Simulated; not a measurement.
# How the conductance of TaC/SiC/TaC changes with thickness, part 4 of 7

Aim: the conductance of TaC/SiC/TaC junctions as the barrier thickens. Both electrodes are TaC rock salt(111); the barrier is SiC zinc blende(111) (whole bilayers). In the first transport cell, after relaxation, the nearest pair of electrode and barrier is C–C at 3.03 Å, at a slant, too long for a bond, at the lower face and C–Si at 1.86 Å, along the normal, at the upper one. A gap without bonds adds to the barrier. All share a net of side 3.168 Å, which strains the lower electrode by +0.0 % and the barrier by +2.3 %, against typed lattice constants near PBE's. The first steps treat the bulk electrodes alone.

PBE DFT, plane waves, PAW files (the session's first sound run).

So far, transmission at the Fermi level (a spin, zone mean): step 4 (T(E) of the junction) 0.127. Also channels of the lower lead: step 4 1.21.

## 5. Conductance, atomic planes in the barrier 4, gap between the electrodes 7.21 Å

Level of this step: PBE DFT, plane waves, PAW files; ballistic transmission by layer matching between semi-infinite leads.

System of this step: TaC/SiC/TaC. The cell holds 34 atoms: 18 C, 14 Ta and 2 Si. Cell: a = 3.168 Å, b = 3.168 Å, c = 56.898 Å, α = 90.0°, β = 90.0°, γ = 120.0°. Regions: left electrode, 15 atoms (8 C and 7 Ta); barrier, 4 atoms (2 C and 2 Si); right electrode, 15 atoms (8 C and 7 Ta). Vacuum lies along c.

The conductance needs T(E) within ten thermal energies of the Fermi level, on steps under 1.5 kT, and a finer mesh (30×30), since the current can rest on few wavevectors.

The input, input.yaml:

```yaml
crystal:
  lattice:
    - [3.168, 0.0, 0.0]
    - [-1.584, 2.7435684792, 0.0]
    - [0.0, 0.0, 56.898184407]
  atoms:
    - { symbol: C, position: [0.66666667, 0.33333333, 0.1230267727] }
    - { symbol: Ta, position: [0.0, 0.0, 0.1457172171] }
    - { symbol: C, position: [0.33333333, 0.66666667, 0.1684076616] }
    - { symbol: Ta, position: [0.66666667, 0.33333333, 0.191098106] }
    - { symbol: C, position: [0.0, 0.0, 0.2137885505] }
    - { symbol: Ta, position: [0.33333333, 0.66666667, 0.2364789949] }
    - { symbol: C, position: [0.66666667, 0.33333333, 0.2591694394] }
    - { symbol: Ta, position: [0.0, 0.0, 0.2818598838] }
    - { symbol: C, position: [0.33333333, 0.66666667, 0.3045503283] }
    - { symbol: Ta, position: [0.66666667, 0.33333333, 0.3272407727] }
    - { symbol: C, position: [0.0, 0.0, 0.3499312172] }
    - { symbol: Ta, position: [0.33333333, 0.66666667, 0.3726216616] }
    - { symbol: C, position: [0.66666667, 0.33333333, 0.3953121061] }
    - { symbol: Ta, position: [0.0, 0.0, 0.4180025505] }
    - { symbol: C, position: [0.33333333, 0.66666667, 0.435463971] }
    - { symbol: C, position: [0.66666667, 0.33333333, 0.4778581591] }
    - { symbol: Si, position: [0.0, 0.0, 0.4839285227] }
    - { symbol: C, position: [0.0, 0.0, 0.5186019644] }
    - { symbol: Si, position: [0.33333333, 0.66666667, 0.5295880181] }
    - { symbol: C, position: [0.33333333, 0.66666667, 0.5622192414] }
    - { symbol: Ta, position: [0.66666667, 0.33333333, 0.5819974495] }
    - { symbol: C, position: [0.0, 0.0, 0.6046878939] }
    - { symbol: Ta, position: [0.33333333, 0.66666667, 0.6273783384] }
    - { symbol: C, position: [0.66666667, 0.33333333, 0.6500687828] }
    - { symbol: Ta, position: [0.0, 0.0, 0.6727592273] }
    - { symbol: C, position: [0.33333333, 0.66666667, 0.6954496717] }
    - { symbol: Ta, position: [0.66666667, 0.33333333, 0.7181401162] }
    - { symbol: C, position: [0.0, 0.0, 0.7408305606] }
    - { symbol: Ta, position: [0.33333333, 0.66666667, 0.7635210051] }
    - { symbol: C, position: [0.66666667, 0.33333333, 0.7862114495] }
    - { symbol: Ta, position: [0.0, 0.0, 0.808901894] }
    - { symbol: C, position: [0.33333333, 0.66666667, 0.8315923384] }
    - { symbol: Ta, position: [0.66666667, 0.33333333, 0.8542827829] }
    - { symbol: C, position: [0.0, 0.0, 0.8769732273] }
kpoints:
  mp_grid: { grid: [12, 12, 1] }
scf:
  occupations: { method: fermi_dirac, width: 0.1 }
  max_iter: 150
hamiltonian:
  xc: pbe
output:
  transmission:
    kmesh: [30, 30]
    e_range: [-0.26, 0.27]
    de: 0.0375
    leads: [[6, 8], [26, 28]]
```

The run is started by

```bash
$ dft run input.yaml --threads 4 --pin off --max-ram 12288MiB --backend cpu --events-out ev --progress --plain --runs-dir out
```

Numbers of over 12 decimals in the logs are rounded to 6 here.

What it wrote:

```text
[...]
Crystal: 34 atoms, lattice volume = 494.538 Å³
Basis set: ecut = 420 eV, 9587 PW (Γ)
Bands: 165, of which v1, the nominal top of the filled ones, is band 131 counted from 1 (130 counted from 0)
Symmetry: 6 space group operations
[...]
k-points: 19 of 144 (time reversal used)
[...]
SCF iter   1: F=—  HF=-144845.570415 eV  |F-HF|=—  |Δ(HF+E_count)|=         —  Δρ=1.30e-2  dr2=2.82e1  ethr=1.77e-3  ⟨swp⟩=7.2  Hψ=14431  notcnv=0  defer=44
[...]
SCF iter  10: F=-144845.157053 eV  HF=-144845.157053 eV  |F-HF|=1.64e-8  |Δ(HF+E_count)|=   5.21e-9  Δρ=9.57e-7  dr2=2.02e-8  ethr=3.82e-11  ⟨swp⟩=11.6  Hψ=9337  notcnv=0
SCF 1 converged in 10 iterations: F = -144845.157053 eV  dr2 = 2.02e-8
[...]
transmission: 422 of 4186 steps passed
transmission: 844 of 4186 steps passed
[...]
transmission: 4186 of 4186 steps passed
SCF converged after 10 iterations
Free energy (F): -144845.157053 eV
[...]
Internal energy: -144844.726565 eV  (E = F + TS)
E sigma→0 (E₀):  -144844.941809 eV
Entropy (-TS):   -0.430488 eV (-12.661 meV/atom)
Fermi energy:    11.725310 eV
[...]
--- Band table (eV; the first three rows and the last of 19) ---
  k-point 0: bands = [... 127 lower, 11.3762, 11.3969, 11.3969, 11.4833, 11.7166, 11.8830, 11.8830, 11.9144, ... 30 higher]
  k-point 1: bands = [... 127 lower, 11.3880, 11.4263, 11.4522, 11.6433, 11.7957, 11.9792, 12.0802, 12.1379, ... 30 higher]
  k-point 2: bands = [... 127 lower, 11.0211, 11.1398, 11.4816, 11.4961, 11.5178, 11.7800, 11.9632, 12.1048, ... 30 higher]
  k-point 18: bands = [... 127 lower, 11.6736, 12.5320, 12.5441, 12.5463, 12.5571, 12.5681, 12.5688, 13.0643, ... 30 higher]
--- Transmission ---
  basis      : 85 plane waves across, 46 finite elements along
  points     : 91, standing for a mesh of 30 x 30
  filling    : by the input's occupations and mesh, since the crystals that have channels conduct as metals do. If one of these is a semiconductor, that mesh has misplaced its level
[...]
filled         : 10.9 meV under the level at which it is neutral
    channels       : 1.260000e0 a spin
    conductance    : 1.1202e15 S/m² at 300 K; may be off by some 0.0 % by where its bands' edges are placed, 3.5 % from the k-mesh, 0.4 % from the distance to neutral
    slowest decay  : 0.0874 /Å at (0.3333, 0.3000)
[...]
filled         : 23.5 meV under the level at which it is neutral
    channels       : 1.260000e0 a spin
[...]
slowest decay  : 0.0955 /Å at (0.3333, 0.3000)
  junction   : crystal 0 to crystal 1, 15.92 to 40.75 Å
    transmission   : 3.966924e-1 a spin
    conductance    : 3.4832e14 S/m² at 300 K (3.4834e14 on every other point, 3.4866e14 on every other energy)
    error estimate : 0.1 % from the energy spacing and 0.0 % from band edges of the leads and from resonances (wavevectors taken as independent; lower de), 2.6 % from the k-mesh, 28.9 % from the steps of its leads' Hamiltonians or their offsets (lay more layers), 2.0 % from the distance to neutral
    resistance     : 1.9761e-3 Ω µm² beyond half of each lead's own
```

Wall time 2.5 min (4 threads of Arm Neoverse V2, shared host); peak memory 2.4 GiB.

This step gave:

* free energy: -144845.1571 eV
* Fermi energy: 11.73 eV
* transmission at the Fermi level (a spin, zone mean): 0.3967
* channels of the lower lead: 1.26
* channels of the upper lead: 1.26
* potential step in the lower lead: 80.3 meV
* ballistic conductance of the lower lead: 1.12e15 S/m²
* potential step in the upper lead: 19.4 meV
* ballistic conductance of the upper lead: 1.11e15 S/m²
* junction conductance: 3.48e14 S/m²
* error estimates by source, in the log's order: 0.1, 0, 2.6, 28.9, 2 %
* resistance-area product beyond the leads: 0.001976 Ω um²

One spin. Transmission, zone mean against energy, zero at the Fermi level:

```
energy (eV)  transmission, zone mean
     -0.260                    0.274
     -0.223                    0.287
     -0.185                    0.303
     -0.147                    0.317
     -0.110                    0.333
     -0.072                    0.358
     -0.035                    0.379
      0.003                    0.397
      0.040                    0.406
      0.077                    0.412
      0.115                    0.417
      0.152                    0.421
      0.190                    0.417
      0.228                    0.415
      0.265                    0.414
```

One spin. The open channels, zone mean by energy, zero at the Fermi level:

```
energy (eV)  lower lead  upper lead
     -0.260        1.18        1.18
     -0.223        1.21        1.19
     -0.185        1.24        1.23
     -0.147        1.23        1.24
     -0.110        1.21        1.21
     -0.072        1.23        1.23
     -0.035        1.23        1.22
      0.003        1.26        1.26
      0.040        1.27        1.27
      0.077        1.29        1.28
      0.115        1.31        1.31
      0.152        1.36        1.33
      0.190        1.34        1.36
      0.228        1.34        1.34
      0.265        1.35        1.37
```

Transmission over k1 and k2. At 0.0025 eV from the Fermi level.

Ten even steps from '_' (0.000) to '@' (0.932), each cell a mean:
```
******########::..::**######********++::..::::::--::..::==**
****######%%%%++....--##%%%%######**++::____..--::..____..==
==**####%%%%%%**--....--##%%%%%%####**==::____..__________::
++##%%%%%%%%##**==______--**##%%%%%%%%%%**--::--________----
::==**######**++==________::==++**######++--..----______**::
......::--====--::..________..----====--::..__..--..____::::
++==::....________..........::....________....--++==..____::
==####++::__________::==++++++--::__________--++%%##--::..::
++**%%%%##==..______::********##**--________==**%%%%**++++++
****##%%%%##++::____::##++%%%%%%****==..____==**%%%%####****
******##%%%%**==::....++**%%%%@@%%####==....--++##%%%%##****
******####%%%%**==__....++**##%%%%%%++**::..__--++##%%%%##**
********##%%%%**==______..==**##******##::______::++##%%%%**
==--::--==##%%**--__________--++******++::________..--**%%##
++::____..==**--::..________....::..........________..::--++
::--..____::--......::::::--::::..________..::::--::::......
..::++..__..==::..::==******++==--..________====++******==::
++--==________==::==**%%%%%%%%##**++::______==**##%%%%%%%%##
==::__________..__..--++##%%%%%%%%##**::....--**%%%%%%%%%%##
++--..____....::______::++########%%%%**::..::**@@%%######**
****--....::====::....::++******######%%++....--%%%%####****
******++--++==....======++************++**==....++**++******
```
Columns: k1 (b1) from -0.5 to 0.467; rows upwards: k2 (b2) from -0.5 to 0.467.

G = 3.5e14 S/m² (1/G = 0.00287 Ω µm²). The largest error estimate is 29 %, from the leads' potential steps. In the worse lead the potential repeats within 80 meV, which the program flags as too much for a lead, so G carries that doubt. By hand, Landauer's formula with T at one energy: G = (e²/h) ΣT / A = 3.874e-5 S × 0.793 / 8.692 Å² = 3.5e14 S/m², with T summed over both spins. The printed value averages T over the Fermi window and is 0.98 times this.

## 6. Conductance on a fine mesh, 36 atoms

System of this step: TaC/SiC/TaC. The cell holds 36 atoms: 19 C, 14 Ta and 3 Si. Cell: a = 3.168 Å, b = 3.168 Å, c = 59.398 Å, α = 90.0°, β = 90.0°, γ = 120.0°. Regions: left electrode, 15 atoms (8 C and 7 Ta); barrier, 6 atoms (3 C and 3 Si); right electrode, 15 atoms (8 C and 7 Ta). Vacuum lies along c.

Barrier layers are added or taken out in the middle, and the relaxed faces stay.

The input, input.yaml:

```yaml
crystal:
  lattice:
    - [3.168, 0.0, 0.0]
    - [-1.584, 2.7435684792, 0.0]
    - [0.0, 0.0, 59.3984300165]
  atoms:
    - { symbol: C, position: [0.66666667, 0.33333333, 0.1178482327] }
    - { symbol: Ta, position: [0.0, 0.0, 0.139583573] }
    - { symbol: C, position: [0.33333333, 0.66666667, 0.1613189134] }
    - { symbol: Ta, position: [0.66666667, 0.33333333, 0.1830542537] }
    - { symbol: C, position: [0.0, 0.0, 0.204789594] }
    - { symbol: Ta, position: [0.33333333, 0.66666667, 0.2265249344] }
    - { symbol: C, position: [0.66666667, 0.33333333, 0.2482602747] }
    - { symbol: Ta, position: [0.0, 0.0, 0.2699956151] }
    - { symbol: C, position: [0.33333333, 0.66666667, 0.2917309554] }
    - { symbol: Ta, position: [0.66666667, 0.33333333, 0.3134662958] }
    - { symbol: C, position: [0.0, 0.0, 0.3352016361] }
    - { symbol: Ta, position: [0.33333333, 0.66666667, 0.3569369765] }
    - { symbol: C, position: [0.66666667, 0.33333333, 0.3786723168] }
    - { symbol: Ta, position: [0.0, 0.0, 0.4004076572] }
    - { symbol: C, position: [0.33333333, 0.66666667, 0.4171340777] }
    - { symbol: C, position: [0.66666667, 0.33333333, 0.4577437762] }
    - { symbol: Si, position: [0.0, 0.0, 0.4635586213] }
    - { symbol: C, position: [0.0, 0.0, 0.4967725611] }
    - { symbol: Si, position: [0.33333333, 0.66666667, 0.5069254088] }
    - { symbol: C, position: [0.33333333, 0.66666667, 0.5388653505] }
    - { symbol: Si, position: [0.66666667, 0.33333333, 0.5493889706] }
    - { symbol: C, position: [0.66666667, 0.33333333, 0.5806466547] }
    - { symbol: Ta, position: [0.0, 0.0, 0.5995923428] }
    - { symbol: C, position: [0.33333333, 0.66666667, 0.6213276832] }
    - { symbol: Ta, position: [0.66666667, 0.33333333, 0.6430630235] }
    - { symbol: C, position: [0.0, 0.0, 0.6647983639] }
    - { symbol: Ta, position: [0.33333333, 0.66666667, 0.6865337042] }
    - { symbol: C, position: [0.66666667, 0.33333333, 0.7082690446] }
    - { symbol: Ta, position: [0.0, 0.0, 0.7300043849] }
    - { symbol: C, position: [0.33333333, 0.66666667, 0.7517397253] }
    - { symbol: Ta, position: [0.66666667, 0.33333333, 0.7734750656] }
    - { symbol: C, position: [0.0, 0.0, 0.795210406] }
    - { symbol: Ta, position: [0.33333333, 0.66666667, 0.8169457463] }
    - { symbol: C, position: [0.66666667, 0.33333333, 0.8386810866] }
    - { symbol: Ta, position: [0.0, 0.0, 0.860416427] }
    - { symbol: C, position: [0.33333333, 0.66666667, 0.8821517673] }
kpoints:
  mp_grid: { grid: [12, 12, 1] }
scf:
  occupations: { method: fermi_dirac, width: 0.1 }
  max_iter: 150
hamiltonian:
  xc: pbe
output:
  transmission:
    kmesh: [30, 30]
    e_range: [-0.26, 0.27]
    de: 0.0375
    leads: [[6, 8], [28, 30]]
```

What it wrote:

```text
[...]
Crystal: 36 atoms, lattice volume = 516.269 Å³
Basis set: ecut = 420 eV, 10027 PW (Γ)
Bands: 171, of which v1, the nominal top of the filled ones, is band 135 counted from 1 (134 counted from 0)
Symmetry: 6 space group operations
[...]
k-points: 19 of 144 (time reversal used)
[...]
SCF iter   1: F=—  HF=-145732.727528 eV  |F-HF|=—  |Δ(HF+E_count)|=         —  Δρ=1.31e-2  dr2=3.05e1  ethr=1.77e-3  ⟨swp⟩=7.2  Hψ=15134  notcnv=0  defer=41
[...]
SCF iter   9: F=-145732.285777 eV  HF=-145732.285777 eV  |F-HF|=3.70e-8  |Δ(HF+E_count)|=   2.59e-8  Δρ=1.54e-6  dr2=4.37e-8  ethr=3.70e-11  ⟨swp⟩=13.4  Hψ=11376  notcnv=0
SCF 1 converged in 9 iterations: F = -145732.285777 eV  dr2 = 4.37e-8
[...]
transmission: 458 of 4550 steps passed
transmission: 912 of 4550 steps passed
[...]
transmission: 4550 of 4550 steps passed
SCF converged after 9 iterations
Free energy (F): -145732.285777 eV
[...]
Internal energy: -145731.854560 eV  (E = F + TS)
E sigma→0 (E₀):  -145732.070168 eV
Entropy (-TS):   -0.431216 eV (-11.978 meV/atom)
Fermi energy:    11.625780 eV
[...]
--- Band table (eV; the first three rows and the last of 19) ---
  k-point 0: bands = [... 131 lower, 11.2742, 11.2977, 11.2977, 11.3831, 11.6619, 11.7843, 11.7843, 11.8021, ... 32 higher]
  k-point 1: bands = [... 131 lower, 11.2879, 11.3274, 11.4204, 11.5595, 11.7599, 11.8774, 11.9966, 12.0391, ... 32 higher]
  k-point 2: bands = [... 131 lower, 10.9216, 11.0466, 11.3826, 11.3970, 11.4440, 11.6933, 11.9457, 12.0058, ... 32 higher]
  k-point 18: bands = [... 131 lower, 11.4636, 12.4333, 12.4423, 12.4476, 12.4573, 12.4690, 12.4696, 12.9616, ... 32 higher]
--- Transmission ---
  basis      : 85 plane waves across, 50 finite elements along
  points     : 91, standing for a mesh of 30 x 30
[...]
filled         : 11.0 meV under the level at which it is neutral
    channels       : 1.260000e0 a spin
[...]
slowest decay  : 0.0874 /Å at (0.3333, 0.3000)
[...]
filled         : 19.5 meV under the level at which it is neutral
    channels       : 1.260000e0 a spin
[...]
slowest decay  : 0.0928 /Å at (0.3333, 0.3000)
  junction   : crystal 0 to crystal 1, 15.92 to 43.48 Å
    transmission   : 1.269011e-1 a spin
[...]
resistance     : 7.9828e-3 Ω µm² beyond half of each lead's own
```

Run time: 2.7 min. Hardware: 4 threads; peak memory 2.6 GiB; 10 min of CPU time.

Numbers from this step:

- free energy: -145732.2858 eV
- Fermi energy: 11.63 eV
- transmission at the Fermi level (a spin, zone mean): 0.1269
- potential step in the lower lead: 80.6 meV
- potential step in the upper lead: 82.1 meV
- ballistic conductance of the upper lead: 1.12e15 S/m²
- junction conductance: 1.13e14 S/m²
- error estimates by source, in the log's order: 0.1, 0, 3.7, 65.1, 1.1 %
- resistance-area product beyond the leads: 0.007983 Ω um²

One spin. Transmission, zone mean against energy, zero at the Fermi level:

```
energy (eV)  transmission, zone mean
     -0.260                    0.111
     -0.223                    0.108
     -0.185                    0.106
     -0.147                    0.112
     -0.110                    0.115
     -0.072                    0.122
     -0.035                    0.124
      0.003                    0.127
      0.040                    0.129
      0.077                    0.132
      0.115                    0.133
      0.152                    0.134
      0.190                    0.134
      0.228                    0.139
      0.265                    0.150
```

One spin. Open channels, zone mean against energy, zero at the Fermi level:

```
energy (eV)  lower lead  upper lead
     -0.260        1.18        1.18
     -0.223        1.21         1.2
     -0.185        1.24        1.23
     -0.147        1.23        1.23
     -0.110        1.21        1.21
     -0.072        1.23        1.23
     -0.035        1.23        1.22
      0.003        1.26        1.26
      0.040        1.27        1.27
      0.077        1.29        1.28
      0.115        1.31        1.31
      0.152        1.36        1.35
      0.190        1.34        1.35
      0.228        1.34        1.34
      0.265        1.35        1.37
```

Transmission over k1 and k2. At 0.0025 eV from the Fermi level.

Ten even steps from '_' (0.000) to '@' (0.987), each cell a mean:
```
::::::::....____________..::::::::::..______..::..______..::
..::::::::....__________..::::::::::..____________________..
__..::::::::::..________..::::::::::..______________________
____..::::----::__________..----::::..______________________
..____....::--::..__________..::::::..______..::__________::
..__________......____________......__________....________..
____________________________________________________________
____________________________________________________________
............__________..--****==::____________..............
::::::::::::..________..++@@@@@@##--________..::--::::::::::
::::::::::----..________==@@@@%%@@%%::______..::--::::::::::
::::::::::::--::..________==%%@@@@@@++..______..::--::::::::
..::........::....__________--**####==..__________..::......
______________________________..::....______________________
____________________________________________________________
..__________....____________________________________________
..::__________::..______..::::::..__________..::::::..______
________________________..::----::..________..::----::....__
________________________..::::::::::..________..::::::::....
..______________________..::::::::::..__________..::::::::::
::::..________..________..::::::::::..____________....::::::
::::::..______::..______..::::::::::..______....____....::::
```
Columns: k1 (b1) from -0.5 to 0.467; rows upwards: k2 (b2) from -0.5 to 0.467.

G = 1.1e14 S/m² (1/G = 0.00888 Ω µm²), 0.32 times the step before of this kind. The largest error estimate is 65 %, from the leads' potential steps. In the worse lead the potential repeats within 82 meV, which the program flags as too much for a lead, so G carries that doubt.

(Part 4 of 7 ends here.)

[Logs are printed without paths, hosts, clocks, repeated set-up lines and the standing remarks that a program may print on its own settings, such as how far it seeks lower states.]

[Hosts, paths, dates, database ids (printed as entryN), source tags and the programs' standing remarks are cut or masked in the printed files.]
